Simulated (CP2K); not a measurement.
# NEXAFS of 3-methylthiophene from linear-response TDDFT, part 2 of 2

Aim: the absorption lines of gas-phase 3-methylthiophene (C K edge), atom by atom, and how they depend on functional, basis and the core-level correction.

CP2K 2026.2; core excitations of 3-methylthiophene by linear-response TDDFT with core-valence separation.

So far. Step 2 (Geometry): The optimisation converged. Bond lengths (Å): C1–C2 1.503, C2–C3 1.430, C2–C6 1.379, C3–C4 1.375, C4–S5 1.718, S5–C6 1.720, C–H 1.086 to 1.100.

### 4. GW2X correction, C K edge

Level of this step: core excitations by linear-response TDDFT with core-valence separation, all-electron GAPW, PBEh(45%), GW2X correction of the core level (CP2K).

Changed: GW2X switched on. The orbitals of the earlier run with this functional and basis are copied in, so most of the SCF is skipped.

File run.inp:

```
&GLOBAL
  PROJECT mol
  RUN_TYPE ENERGY
  PRINT_LEVEL LOW
  PREFERRED_DIAG_LIBRARY SCALAPACK
&END GLOBAL
&FORCE_EVAL
  &DFT
    BASIS_SET_FILE_NAME EMSL_BASIS_SETS
    POTENTIAL_FILE_NAME POTENTIAL
    AUTO_BASIS RI_XAS MEDIUM
    CHARGE 0
    &MGRID
      CUTOFF 300
      REL_CUTOFF 50
      NGRIDS 5
    &END MGRID
    &QS
      METHOD GAPW
    &END QS
    &POISSON
      PERIODIC NONE
      PSOLVER WAVELET
    &END POISSON
    &SCF
      SCF_GUESS RESTART
      EPS_SCF 1.0E-07
      MAX_SCF 60
    &END SCF
    &XC
      &XC_FUNCTIONAL
        &HYB_GGA_XC_PBEH
          _BETA 0.45
        &END HYB_GGA_XC_PBEH
      &END XC_FUNCTIONAL
      &HF
        FRACTION 0.45
        &MEMORY
          MAX_MEMORY 4800
        &END MEMORY
      &END HF
    &END XC
    &XAS_TDP
      &DONOR_STATES
        DEFINE_EXCITED BY_INDEX
        ATOM_LIST 1 2 3 4 6
        STATE_TYPES 1s 1s 1s 1s 1s
        N_SEARCH 10
        LOCALIZE
      &END DONOR_STATES
      TAMM_DANCOFF T
      N_EXCITED 30
      GRID C 150 200
      &KERNEL
        RI_REGION 3
        &XC_FUNCTIONAL
          &HYB_GGA_XC_PBEH
            _BETA 0.45
          &END HYB_GGA_XC_PBEH
        &END XC_FUNCTIONAL
        &EXACT_EXCHANGE
          FRACTION 0.45
        &END EXACT_EXCHANGE
      &END KERNEL
      &GW2X
      &END GW2X
    &END XAS_TDP
    &LOCALIZE
    &END LOCALIZE
  &END DFT
  &SUBSYS
    &CELL
      ABC 14 14 14
      PERIODIC NONE
    &END CELL
    &TOPOLOGY
      &CENTER_COORDINATES
      &END CENTER_COORDINATES
    &END TOPOLOGY
    &COORD
      C    -1.729387   -0.220928    0.070105
      C    -0.262761    0.101917   -0.000817
      C     0.777531   -0.877836    0.058592
      C     2.038086   -0.335079   -0.027960
      S     1.974177    1.374771   -0.182114
      C     0.255099    1.373900   -0.130771
      H    -2.342195    0.683314   -0.029536
      H    -2.022299   -0.916794   -0.729516
      H    -1.987123   -0.699479    1.026325
      H     0.595076   -1.946646    0.159582
      H     2.995361   -0.846878   -0.012763
      H    -0.291564    2.309738   -0.201127
    &END COORD
    &KIND C
      BASIS_SET aug-cc-pVDZ
      POTENTIAL ALL
    &END KIND
    &KIND S
      BASIS_SET aug-cc-pVDZ
      POTENTIAL ALL
    &END KIND
    &KIND H
      BASIS_SET aug-cc-pVDZ
      POTENTIAL ALL
    &END KIND
  &END SUBSYS
&END FORCE_EVAL
```

On the command line:

```sh
> OMP_NUM_THREADS=2 cp2k.psmp -i run.inp -o run.out
```

Numbers of over 12 decimals in the logs are rounded to 6 here.

What it wrote:

```text
 [... SCF ...]
 Total energy:                                              -592.027547
 [...]
  # Start of calculations for donor state of type 1s for atom   3 of kind C
    The following localized MO(s) have been associated with the donor state(s)
    based on the overlap with the components of a minimal STO basis:
                                             Spin   MO index     overlap(sum)
                                                1          5          0.97579
    The next best overlap for spin 1 is 0.00000 for MO with index    1
    Mulliken population analysis retricted to the associated MO(s) yields:
                                                  Spin  MO index     charge
                                                     1         5      0.974
    - GW2X correction for donor MO with spin  1 and MO index    5:
                             iteration                convergence (eV)
                                     1                       11.238392
                                     2                        2.140266
                                     3                        0.030305
                                     4                        0.000005
      Final GW2X shift for this donor MO (eV):   5.694767
    Calculations done:
    First singlet XAS excitation energy (eV):                287.373992
    Ionization potentials for XPS (GW2X):                    291.715193
  # Start of calculations for donor state of type 1s for atom   4 of kind C
    The following localized MO(s) have been associated with the donor state(s)
    based on the overlap with the components of a minimal STO basis:
                                             Spin   MO index     overlap(sum)
                                                1          2          0.98153
    The next best overlap for spin 1 is 0.00000 for MO with index    1
    Mulliken population analysis retricted to the associated MO(s) yields:
                                                  Spin  MO index     charge
                                                     1         2      0.980
    - GW2X correction for donor MO with spin  1 and MO index    2:
                             iteration                convergence (eV)
[...]
Final GW2X shift for this donor MO (eV):   5.225304
    Calculations done:
    First singlet XAS excitation energy (eV):                287.089631
    Ionization potentials for XPS (GW2X):                    291.924162
  # Computing the RI 3-center Exchange integrals for batch    2(/   3) of 1 atoms of kind: C
  # Start of calculations for donor state of type 1s for atom   6 of kind C
    The following localized MO(s) have been associated with the donor state(s)
    based on the overlap with the components of a minimal STO basis:
                                             Spin   MO index     overlap(sum)
[...]
The next best overlap for spin 1 is 0.00000 for MO with index    1
    Mulliken population analysis retricted to the associated MO(s) yields:
                                                  Spin  MO index     charge
[...]
- GW2X correction for donor MO with spin  1 and MO index    3:
                             iteration                convergence (eV)
[...]
Final GW2X shift for this donor MO (eV):   5.227536
    Calculations done:
    First singlet XAS excitation energy (eV):                287.161899
    Ionization potentials for XPS (GW2X):                    291.767842
  # Computing the RI 3-center Exchange integrals for batch    3(/   3) of 2 atoms of kind: C
  # Start of calculations for donor state of type 1s for atom   1 of kind C
    The following localized MO(s) have been associated with the donor state(s)
    based on the overlap with the components of a minimal STO basis:
                                             Spin   MO index     overlap(sum)
[...]
The next best overlap for spin 1 is 0.00000 for MO with index    1
    Mulliken population analysis retricted to the associated MO(s) yields:
                                                  Spin  MO index     charge
[...]
- GW2X correction for donor MO with spin  1 and MO index    6:
                             iteration                convergence (eV)
[...]
Final GW2X shift for this donor MO (eV):   6.286082
    Calculations done:
    First singlet XAS excitation energy (eV):                290.146579
    Ionization potentials for XPS (GW2X):                    292.193171
  # Start of calculations for donor state of type 1s for atom   2 of kind C
    The following localized MO(s) have been associated with the donor state(s)
    based on the overlap with the components of a minimal STO basis:
                                             Spin   MO index     overlap(sum)
                                                1          4          0.98307
    The next best overlap for spin 1 is 0.00000 for MO with index    1
    Mulliken population analysis retricted to the associated MO(s) yields:
                                                  Spin  MO index     charge
                                                     1         4      0.982
    - GW2X correction for donor MO with spin  1 and MO index    4:
                             iteration                convergence (eV)
[...]
3                        0.032718
                                     4                        0.000006
      Final GW2X shift for this donor MO (eV):   5.345424
    Calculations done:
    First singlet XAS excitation energy (eV):                287.370965
    Ionization potentials for XPS (GW2X):                    291.647703
  !===========================================================================!
  !     End of TDDFPT driven X-rays absorption spectroscopy calculations      !
  !===========================================================================!
 ENERGY| Total FORCE_EVAL ( QS ) energy [hartree]           -590.355641
```

Run time: 49 s. Hardware: 2 threads of Arm Neoverse V2, shared host; peak memory 2.5 GiB; 86 s of CPU time.

The closing ENERGY line (-590.356 Ha) differs from the SCF total energy (-592.028 Ha); it is printed after the GW2X step and isn't used here.

Against PBEh(45%) in aug-cc-pVDZ, the leading lines move by +6.28 eV (C1, to 290.70), +5.34 eV (C2, to 287.37), +5.69 eV (C3, to 287.37), +5.23 eV (C4, to 287.09) and +5.23 eV (C6, to 287.16).

```csv
atom,GW2X shift (eV),core ionisation energy (eV),leading line (eV),term value (eV)
C1,6.29,292.19,290.70,1.49
C2,5.35,291.65,287.37,4.28
C3,5.69,291.72,287.37,4.35
C4,5.23,291.92,287.09,4.83
C6,5.23,291.77,287.16,4.61
```

### 5. Another basis, C K edge

Changed: basis from aug-cc-pVDZ to pc-2.

File run.inp:

```
&GLOBAL
  PROJECT mol
  RUN_TYPE ENERGY
  PRINT_LEVEL LOW
  PREFERRED_DIAG_LIBRARY SCALAPACK
&END GLOBAL
&FORCE_EVAL
  &DFT
    BASIS_SET_FILE_NAME EMSL_BASIS_SETS
    POTENTIAL_FILE_NAME POTENTIAL
    AUTO_BASIS RI_XAS MEDIUM
    CHARGE 0
    &MGRID
      CUTOFF 300
      REL_CUTOFF 50
      NGRIDS 5
    &END MGRID
    &QS
      METHOD GAPW
    &END QS
    &POISSON
      PERIODIC NONE
      PSOLVER WAVELET
    &END POISSON
    &SCF
      SCF_GUESS ATOMIC
      EPS_SCF 1.0E-07
      MAX_SCF 60
    &END SCF
    &XC
      &XC_FUNCTIONAL
        &HYB_GGA_XC_PBEH
          _BETA 0.45
        &END HYB_GGA_XC_PBEH
      &END XC_FUNCTIONAL
      &HF
        FRACTION 0.45
        &MEMORY
          MAX_MEMORY 4800
        &END MEMORY
      &END HF
    &END XC
    &XAS_TDP
      &DONOR_STATES
        DEFINE_EXCITED BY_INDEX
        ATOM_LIST 1 2 3 4 6
        STATE_TYPES 1s 1s 1s 1s 1s
        N_SEARCH 10
        LOCALIZE
      &END DONOR_STATES
      TAMM_DANCOFF T
      N_EXCITED 30
      GRID C 150 200
      &KERNEL
        RI_REGION 3
        &XC_FUNCTIONAL
          &HYB_GGA_XC_PBEH
            _BETA 0.45
          &END HYB_GGA_XC_PBEH
        &END XC_FUNCTIONAL
        &EXACT_EXCHANGE
          FRACTION 0.45
        &END EXACT_EXCHANGE
      &END KERNEL
    &END XAS_TDP
    &LOCALIZE
    &END LOCALIZE
  &END DFT
  &SUBSYS
    &CELL
      ABC 14 14 14
      PERIODIC NONE
    &END CELL
    &TOPOLOGY
      &CENTER_COORDINATES
      &END CENTER_COORDINATES
    &END TOPOLOGY
    &COORD
      C    -1.729387   -0.220928    0.070105
      C    -0.262761    0.101917   -0.000817
      C     0.777531   -0.877836    0.058592
      C     2.038086   -0.335079   -0.027960
      S     1.974177    1.374771   -0.182114
      C     0.255099    1.373900   -0.130771
      H    -2.342195    0.683314   -0.029536
      H    -2.022299   -0.916794   -0.729516
      H    -1.987123   -0.699479    1.026325
      H     0.595076   -1.946646    0.159582
      H     2.995361   -0.846878   -0.012763
      H    -0.291564    2.309738   -0.201127
    &END COORD
    &KIND C
      BASIS_SET pc-2
      POTENTIAL ALL
    &END KIND
    &KIND S
      BASIS_SET pc-2
      POTENTIAL ALL
    &END KIND
    &KIND H
      BASIS_SET pc-2
      POTENTIAL ALL
    &END KIND
  &END SUBSYS
&END FORCE_EVAL
```

What it wrote:

```text
 [... SCF ...]
 Total energy:                                              -592.089745
 [...]
  # Start of calculations for donor state of type 1s for atom   3 of kind C
    The following localized MO(s) have been associated with the donor state(s)
    based on the overlap with the components of a minimal STO basis:
                                             Spin   MO index     overlap(sum)
                                                1          5          0.99879
[...]
Mulliken population analysis retricted to the associated MO(s) yields:
                                                  Spin  MO index     charge
                                                     1         4      1.000
    Calculations done:
    First singlet XAS excitation energy (eV):                281.716428
  !===========================================================================!
  !     End of TDDFPT driven X-rays absorption spectroscopy calculations      !
  !===========================================================================!
 ENERGY| Total FORCE_EVAL ( QS ) energy [hartree]           -592.089745
```

Wall time 2.3 min (2 threads); peak memory 3.7 GiB; 4.2 min of CPU time.

Against PBEh(45%) in aug-cc-pVDZ, the leading lines move by -0.15 eV (C1, to 284.27), -0.31 eV (C2, to 281.72), -0.29 eV (C3, to 281.39), -0.31 eV (C4, to 281.55) and -0.29 eV (C6, to 281.64); the strength of C1's goes from 0.0167 to 0.0194. The next line of C1 over the strength cut lies 0.32 eV higher, against 0.17.

```csv
atom,energy (eV),states,"strength, one atom"
C1 (bonded to C and 3 H),283.91,1,0.0069
,284.27,1,0.0194
,284.59,1,0.0322
,285.48,1,0.0076
C2 (bonded to 3 C),281.72,1,0.0524
,283.88,1,0.0086
,284.90,1,0.0030
,285.32,1,0.0041
C3 (bonded to 2 C and H),281.39,1,0.0469
,283.85,1,0.0088
,284.25,1,0.0150
,284.82,1,0.0060
"C4 (bonded to C, S and H)",281.55,1,0.0524
,284.07,1,0.0307
,284.93,1,0.0196
,285.93,1,0.0083
"C6 (bonded to C, S and H)",281.64,1,0.0497
,283.92,1,0.0301
,284.86,1,0.0217
,285.88,1,0.0060
```

### 6. A changed run, C K edge

In this try the input is made faulty on purpose, to show what that does.

File run.inp:

```
&GLOBAL
  PROJECT mol
  RUN_TYPE ENERGY
  PRINT_LEVEL LOW
  PREFERRED_DIAG_LIBRARY SCALAPACK
&END GLOBAL
&FORCE_EVAL
  &DFT
    BASIS_SET_FILE_NAME EMSL_BASIS_SETS
    POTENTIAL_FILE_NAME POTENTIAL
    AUTO_BASIS RI_XAS MEDIUM
    CHARGE 0
    &MGRID
      CUTOFF 300
      REL_CUTOFF 50
      NGRIDS 5
    &END MGRID
    &QS
      METHOD GAPW
    &END QS
    &POISSON
      PERIODIC NONE
      PSOLVER WAVELET
    &END POISSON
    &SCF
      SCF_GUESS RESTART
      EPS_SCF 1.0E-07
      MAX_SCF 60
    &END SCF
    &XC
      &XC_FUNCTIONAL
        &HYB_GGA_XC_PBEH
          _BETA 0.45
        &END HYB_GGA_XC_PBEH
      &END XC_FUNCTIONAL
      &HF
        FRACTION 0.45
        &MEMORY
          MAX_MEMORY 4800
        &END MEMORY
      &END HF
    &END XC
    &XAS_TDP
      &DONOR_STATES
        DEFINE_EXCITED BY_INDEX
        ATOM_LIST 1 2 3 4 6
        STATE_TYPES 1s 1s 1s 1s 1s
        N_SEARCH 10
        LOCALIZE
      &END DONOR_STATES
      TAMM_DANCOFF T
      N_EXCITED 30
      GRID C 10 15
      &KERNEL
        RI_REGION 3
        &XC_FUNCTIONAL
          &HYB_GGA_XC_PBEH
            _BETA 0.45
          &END HYB_GGA_XC_PBEH
        &END XC_FUNCTIONAL
        &EXACT_EXCHANGE
          FRACTION 0.45
        &END EXACT_EXCHANGE
      &END KERNEL
    &END XAS_TDP
    &LOCALIZE
    &END LOCALIZE
  &END DFT
  &SUBSYS
    &CELL
      ABC 14 14 14
      PERIODIC NONE
    &END CELL
    &TOPOLOGY
      &CENTER_COORDINATES
      &END CENTER_COORDINATES
    &END TOPOLOGY
    &COORD
      C    -1.729387   -0.220928    0.070105
      C    -0.262761    0.101917   -0.000817
      C     0.777531   -0.877836    0.058592
      C     2.038086   -0.335079   -0.027960
      S     1.974177    1.374771   -0.182114
      C     0.255099    1.373900   -0.130771
      H    -2.342195    0.683314   -0.029536
      H    -2.022299   -0.916794   -0.729516
      H    -1.987123   -0.699479    1.026325
      H     0.595076   -1.946646    0.159582
      H     2.995361   -0.846878   -0.012763
      H    -0.291564    2.309738   -0.201127
    &END COORD
    &KIND C
      BASIS_SET aug-cc-pVDZ
      POTENTIAL ALL
    &END KIND
    &KIND S
      BASIS_SET aug-cc-pVDZ
      POTENTIAL ALL
    &END KIND
    &KIND H
      BASIS_SET aug-cc-pVDZ
      POTENTIAL ALL
    &END KIND
  &END SUBSYS
&END FORCE_EVAL
```

What it wrote:

```text
 [... SCF ...]
 Total energy:                                              -592.027547
 [...]
  # Start of calculations for donor state of type 1s for atom   3 of kind C
    The following localized MO(s) have been associated with the donor state(s)
    based on the overlap with the components of a minimal STO basis:
                                             Spin   MO index     overlap(sum)
                                                1          5          0.97579
[...]
Mulliken population analysis retricted to the associated MO(s) yields:
                                                  Spin  MO index     charge
                                                     1         4      0.982
    Calculations done:
    First singlet XAS excitation energy (eV):                282.039654
  !===========================================================================!
  !     End of TDDFPT driven X-rays absorption spectroscopy calculations      !
  !===========================================================================!
 ENERGY| Total FORCE_EVAL ( QS ) energy [hartree]           -592.027547
```

The job ended after 26 s (2 threads; peak memory 2.2 GiB).

The input has a fault: the atomic grid of the kernel is far too coarse. Against PBEh(45%) in aug-cc-pVDZ, the leading lines move by 0.00 eV (C1, to 284.42), +0.01 eV (C2, to 282.04), +0.01 eV (C3, to 281.69), +0.02 eV (C4, to 281.88) and +0.02 eV (C6, to 281.95).

```csv
atom,energy (eV),states,"strength, one atom"
C1 (bonded to C and 3 H),283.86,1,0.0046
,284.42,1,0.0165
,284.59,1,0.0206
,285.42,1,0.0036
C2 (bonded to 3 C),282.04,1,0.0495
,284.16,1,0.0078
,285.31,1,0.0031
,285.55,1,0.0041
C3 (bonded to 2 C and H),281.69,1,0.0444
,284.12,1,0.0080
,284.22,1,0.0095
,284.87,1,0.0023
"C4 (bonded to C, S and H)",281.88,1,0.0502
,284.44,1,0.0291
,284.89,1,0.0136
,285.66,1,0.0055
"C6 (bonded to C, S and H)",281.95,1,0.0475
,284.27,1,0.0278
,284.82,1,0.0168
,285.55,1,0.0032
```

### 7. The C K edge level by level

```csv
level,exact exchange (%),C1 (eV),C2 (eV),C3 (eV),C4 (eV),C6 (eV)
PBEh(45%),45,284.42*,282.03,281.68,281.86,281.93
PBEh(45%) + GW2X,45,290.70*,287.37,287.37,287.09,287.16
```

Leading lines; a star marks one with a weaker line over the strength cut below it.

### 8. Summary of results

- C 1s ionisation energy, PBEh(45%) + GW2X: C1 292.19, C2 291.65, C3 291.72, C4 291.92 and C6 291.77 eV
- C K edge, leading lines, PBEh(45%) + GW2X: C1 290.70 eV, C2 287.37 eV, C3 287.37 eV, C4 287.09 eV and C6 287.16 eV

What this shows: At PBEh(45%) + GW2X the leading lines run from C4 (bonded to C, S and H) to C1 (bonded to C and 3 H) over 3.61 eV. Lines are vertical, at one geometry, with no vibrational structure. GW2X ionisation energies and lines can be off by 1 to 2 eV either way, and a good line position may hide errors that cancel. These values hold no scalar relativity, about 0.1 eV for C 1s. Rydberg lines, and the discretised continuum above threshold, depend on the basis and the box.

[Banner, clock and machine lines of the logs are left out without a mark of their own.]

[Logs are printed without paths, hosts, clocks, repeated set-up lines and the standing remarks that a program may print on its own settings, such as how far it seeks lower states.]

[Hosts, paths, dates, database ids (printed as entryN), source tags and the programs' standing remarks are cut or masked in the printed files.]
